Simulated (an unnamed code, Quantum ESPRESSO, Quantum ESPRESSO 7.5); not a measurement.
# Evanescent states of CsCl, caesium chloride type, lattice constant set to 3.972 Å

How good a tunnel barrier is CsCl, caesium chloride type, lattice constant set to 3.972 Å?

Program: Quantum ESPRESSO 7.5. Level of theory: plane-wave DFT, LDA, GBRV ultrasoft pseudopotentials (cross-check by the unnamed code with PAW datasets). Results are calculated unless marked as measured.

The structure was built from a prototype and need not be the compound's stable phase.

## Step 1: Starting point

The structure is cubic, space group Pm-3m (No. 221). Conventional cell: a = 3.972 Å, b = 3.972 Å, c = 3.972 Å, α = 90.00°, β = 90.00°, γ = 90.00°. Cs has 8 Cl at 3.44 Å nearest. Nearest to Cl lie 8 Cs at 3.44 Å. Farther neighbours and most contacts between anions are not listed.

## Step 2: Self-consistent run

pwcond needs a cell whose third axis lies along the current and stands perpendicular to the other two.

Input file scf.in:

```
&control
  prefix = 'scf'
  outdir = './out'
  pseudo_dir = './pseudo'
  calculation = 'scf'
  tprnfor = .true.
/
&system
  ibrav = 0
  nat = 2
  ntyp = 2
  ecutwfc = 40
  ecutrho = 200
  occupations = 'fixed'
  nbnd = 12
/
&electrons
  conv_thr = 1e-09
  mixing_beta = 0.6
  electron_maxstep = 120
/
ATOMIC_SPECIES
  Cs  132.9055  cs_lda_v1.uspp.F.UPF
  Cl  35.4500  cl_lda_v1.4.uspp.F.UPF
CELL_PARAMETERS angstrom
  3.97200000000000 0.00000000000000 0.00000000000000
  0.00000000000000 3.97200000000000 0.00000000000000
  0.00000000000000 0.00000000000000 3.97200000000000
ATOMIC_POSITIONS crystal
  Cs  0.000000000000 0.000000000000 0.000000000000
  Cl  0.500000000000 0.500000000000 0.500000000000
K_POINTS automatic
  6 6 6 0 0 0
```

Started as:

```
OMP_NUM_THREADS=1 mpirun -n 2 pw.x -nk 2 -in scf.in > scf.out
```

The log of the run:

```text
Program PWSCF v.7.5 starts
[citation notice left out]

     Parallel version (MPI & OpenMP), running on       2 processor cores
     Number of MPI processes:                 2
     Threads/MPI process:                     1

     MPI processes distributed on     1 nodes
[...]
Current dimensions of program PWSCF are:
     Max number of different atomic species (ntypx) = 10
     Max number of k-points (npk) =  40000
     Max angular momentum in pseudopotentials (lmaxx) =  4
     Message from routine setup:
     using ibrav=0 with symmetry is DISCOURAGED, use correct ibrav instead

     K-points division:     npool     =       2
     Subspace diagonalization in iterative solution of the eigenvalue problem:
     a serial algorithm will be used

     G-vector sticks info
     --------------------
     sticks:   dense  smooth     PW     G-vecs:    dense   smooth      PW
     Sum         885     717    221                20197    14411    2517

     Using Slab Decomposition

     bravais-lattice index     =            0
     lattice parameter (alat)  =       7.5060  a.u.
     unit-cell volume          =     422.8870 (a.u.)^3
     number of atoms/cell      =            2
     number of atomic types    =            2
     number of electrons       =        16.00
     number of Kohn-Sham states=           12
     kinetic-energy cutoff     =      40.0000  Ry
     charge density cutoff     =     200.0000  Ry
     scf convergence threshold =      1.0E-09
     mixing beta               =       0.6000
     number of iterations used =            8  plain     mixing
     Exchange-correlation=  SLA  PZ   NOGX NOGC
                           (   1   1   0   0   0   0   0)

     celldm(1)=   7.505992  celldm(2)=   0.000000  celldm(3)=   0.000000
     celldm(4)=   0.000000  celldm(5)=   0.000000  celldm(6)=   0.000000

     crystal axes: (cart. coord. in units of alat)
               a(1) = (   1.000000   0.000000   0.000000 )
               a(2) = (   0.000000   1.000000   0.000000 )
               a(3) = (   0.000000   0.000000   1.000000 )

     reciprocal axes: (cart. coord. in units 2 pi/alat)
               b(1) = (  1.000000  0.000000  0.000000 )
               b(2) = (  0.000000  1.000000  0.000000 )
               b(3) = (  0.000000  0.000000  1.000000 )

     PseudoPot. # 1 for Cs read from file:
     ./pseudo/cs_lda_v1.uspp.F.UPF
     Pseudo is Ultrasoft + core correction, Zval =  9.0
     Generated by new atomic code, or converted to UPF format
     Using radial grid of  905 points,  6 beta functions with:
                l(1) =   0
                l(2) =   0
                l(3) =   1
                l(4) =   1
                l(5) =   2
                l(6) =   2
     Q(r) pseudized with  6 coefficients,  rinner =    1.500   1.500   1.500
                                                       1.500   1.500

     PseudoPot. # 2 for Cl read from file:
     ./pseudo/cl_lda_v1.4.uspp.F.UPF
     Pseudo is Ultrasoft + core correction, Zval =  7.0
     Generated by new atomic code, or converted to UPF format
     Using radial grid of  909 points,  6 beta functions with:
                l(1) =   0
                l(2) =   0
                l(3) =   1
                l(4) =   1
                l(5) =   2
                l(6) =   2
     Q(r) pseudized with  8 coefficients,  rinner =    1.300   1.300   1.300
                                                       1.300   1.300

     atomic species   valence    mass     pseudopotential
     Cs                9.00   132.90550     Cs( 1.00)
     Cl                7.00    35.45000     Cl( 1.00)

     48 Sym. Ops., with inversion, found

   Cartesian axes

     site n.     atom                  positions (alat units)
         1        Cs     tau(   1) = (   0.0000000   0.0000000   0.0000000  )
         2        Cl     tau(   2) = (   0.5000000   0.5000000   0.5000000  )

     number of k points=    20
                       cart. coord. in units 2pi/alat
        k(    1) = (   0.0000000   0.0000000   0.0000000), wk =   0.0092593
        k(    2) = (   0.0000000   0.0000000   0.1666667), wk =   0.0555556
        k(    3) = (   0.0000000   0.0000000   0.3333333), wk =   0.0555556
        k(    4) = (   0.0000000   0.0000000  -0.5000000), wk =   0.0277778
        k(    5) = (   0.0000000   0.1666667   0.1666667), wk =   0.1111111
        k(    6) = (   0.0000000   0.1666667   0.3333333), wk =   0.2222222
        k(    7) = (   0.0000000   0.1666667  -0.5000000), wk =   0.1111111
        k(    8) = (   0.0000000   0.3333333   0.3333333), wk =   0.1111111
        k(    9) = (   0.0000000   0.3333333  -0.5000000), wk =   0.1111111
        k(   10) = (   0.0000000  -0.5000000  -0.5000000), wk =   0.0277778
[...]
k(   20) = (  -0.5000000  -0.5000000  -0.5000000), wk =   0.0092593

     Dense  grid:    20197 G-vectors     FFT dimensions: (  36,  36,  36)

     Smooth grid:    14411 G-vectors     FFT dimensions: (  32,  32,  32)

     Estimated max dynamical RAM per process >      48.05 MB

     Estimated total dynamical RAM >      91.17 MB

     Check: negative core charge=   -0.000001

     Initial potential from superposition of free atoms

     starting charge      15.9682, renormalised to      16.0000

     negative rho (up, down):  1.520E-02 0.000E+00
     Starting wfcs are   17 randomized atomic wfcs

     total cpu time spent up to now is        1.3 secs

     per-process dynamical memory:    45.5 Mb

     Self-consistent Calculation

     iteration #  1     ecut=    40.00 Ry     beta= 0.60
     Davidson diagonalization with overlap
     ethr =  1.00E-02,  avg # of iterations =  4.0

     Threshold (ethr) on eigenvalues was too large:
     Diagonalizing with lowered threshold

     Davidson diagonalization with overlap
     ethr =  4.16E-04,  avg # of iterations =  1.9

     negative rho (up, down):  1.557E-02 0.000E+00

     total cpu time spent up to now is        1.9 secs

     total energy              =     -96.59456361 Ry
     estimated scf accuracy    <       0.06391068 Ry

     iteration #  2     ecut=    40.00 Ry     beta= 0.60
[...]
negative rho (up, down):  1.506E-02 0.000E+00

[...]
total energy              =     -96.61393004 Ry
     estimated scf accuracy    <       0.01126661 Ry

     iteration #  3     ecut=    40.00 Ry     beta= 0.60
[...]
negative rho (up, down):  1.484E-02 0.000E+00

[...]
total energy              =     -96.61582638 Ry
     estimated scf accuracy    <       0.00039275 Ry

     iteration #  4     ecut=    40.00 Ry     beta= 0.60
[...]
negative rho (up, down):  1.486E-02 0.000E+00

[...]
total energy              =     -96.61585632 Ry
     estimated scf accuracy    <       0.00001086 Ry

     iteration #  5     ecut=    40.00 Ry     beta= 0.60
[...]
negative rho (up, down):  1.487E-02 0.000E+00

[...]
total energy              =     -96.61586203 Ry
     estimated scf accuracy    <       0.00000016 Ry

     iteration #  6     ecut=    40.00 Ry     beta= 0.60
[...]
negative rho (up, down):  1.487E-02 0.000E+00

[...]
total energy              =     -96.61586234 Ry
     estimated scf accuracy    <       0.00000001 Ry

     iteration #  7     ecut=    40.00 Ry     beta= 0.60
[...]
negative rho (up, down):  1.487E-02 0.000E+00

[...]
End of self-consistent calculation

          k = 0.0000 0.0000 0.0000 (  1839 PWs)   bands (ev):

   -15.4869  -8.4695  -1.8198  -1.8198  -1.8198   3.8107   3.8107   3.8107
     8.8096   8.8096   9.2111  14.1361

          k = 0.0000 0.0000 0.1667 (  1815 PWs)   bands (ev):

   -15.4540  -8.4941  -2.0100  -1.7653  -1.7653   3.3560   3.7214   3.7214
     9.0167   9.5509   9.9762  13.8676

          k = 0.0000 0.0000 0.3333 (  1783 PWs)   bands (ev):

   -15.3865  -8.5503  -2.3318  -1.6505  -1.6505   2.6235   3.5332   3.5332
     9.5758  10.9833  11.8229  13.6520

          k = 0.0000 0.0000-0.5000 (  1800 PWs)   bands (ev):

   -15.3519  -8.5822  -2.4678  -1.5898  -1.5898   2.3093   3.4340   3.4340
    10.0297  11.7304  12.4213  13.1218

          k = 0.0000 0.1667 0.1667 (  1831 PWs)   bands (ev):

   -15.4225  -8.5005  -2.1290  -1.8651  -1.7158   3.1290   3.6565   3.6682
     9.4541  10.0325  10.3861  13.3904

          k = 0.0000 0.1667 0.3333 (  1807 PWs)   bands (ev):

   -15.3581  -8.5197  -2.4356  -1.9472  -1.6121   2.7606   3.4964   3.5513
     9.9621  10.9883  11.6189  12.8647

[...]
highest occupied, lowest unoccupied level (ev):     3.8107    8.8096

!    total energy              =     -96.61586234 Ry
     estimated scf accuracy    <          7.3E-11 Ry

     The total energy is the sum of the following terms:
     one-electron contribution =      -3.21964538 Ry
     hartree contribution      =       8.90183890 Ry
     xc contribution           =     -39.69572504 Ry
     ewald contribution        =     -62.60233082 Ry

     convergence has been achieved in   7 iterations

     negative rho (up, down):  1.487E-02 0.000E+00

     Forces acting on atoms (cartesian axes, Ry/au):

     atom    1 type  1   force =     0.00000000    0.00000000    0.00000000
     atom    2 type  2   force =     0.00000000    0.00000000    0.00000000

     Total force =     0.000000     Total SCF correction =     0.000000

[...]
=------------------------------------------------------------------------------=
   JOB DONE.
=------------------------------------------------------------------------------=
```

Elapsed: 4.8 s, on 2 MPI ranks of Intel Xeon Platinum 8259CL at 2.50GHz (Skylake/Cascade Lake), shared host; peak memory 0.19 GiB; 9.3 s of CPU time.

Numbers from this step:

- free energy: -1314.5258 eV
- valence top, on the run's zero: 3.811 eV
- conduction bottom, on the run's zero: 8.810 eV
- gap by band count: 4.999 eV

The run needed 7 iterations to bring the estimated error under 1e-09 Ry.

(Continued in part 2 of 4.)

[Logs are printed without paths, hosts, clocks, repeated set-up lines and the standing remarks that a program may print on its own settings, such as how far it seeks lower states.]

[Hosts, paths, dates, database ids (printed as entryN), source tags and the programs' standing remarks are cut or masked in the printed files.]

[Maps of the electrostatic potential energy from the unnamed code leave out the sawtooth potential of an applied field or a dipole correction, so their vacuum need not be flat; planar profiles and work functions include it.]
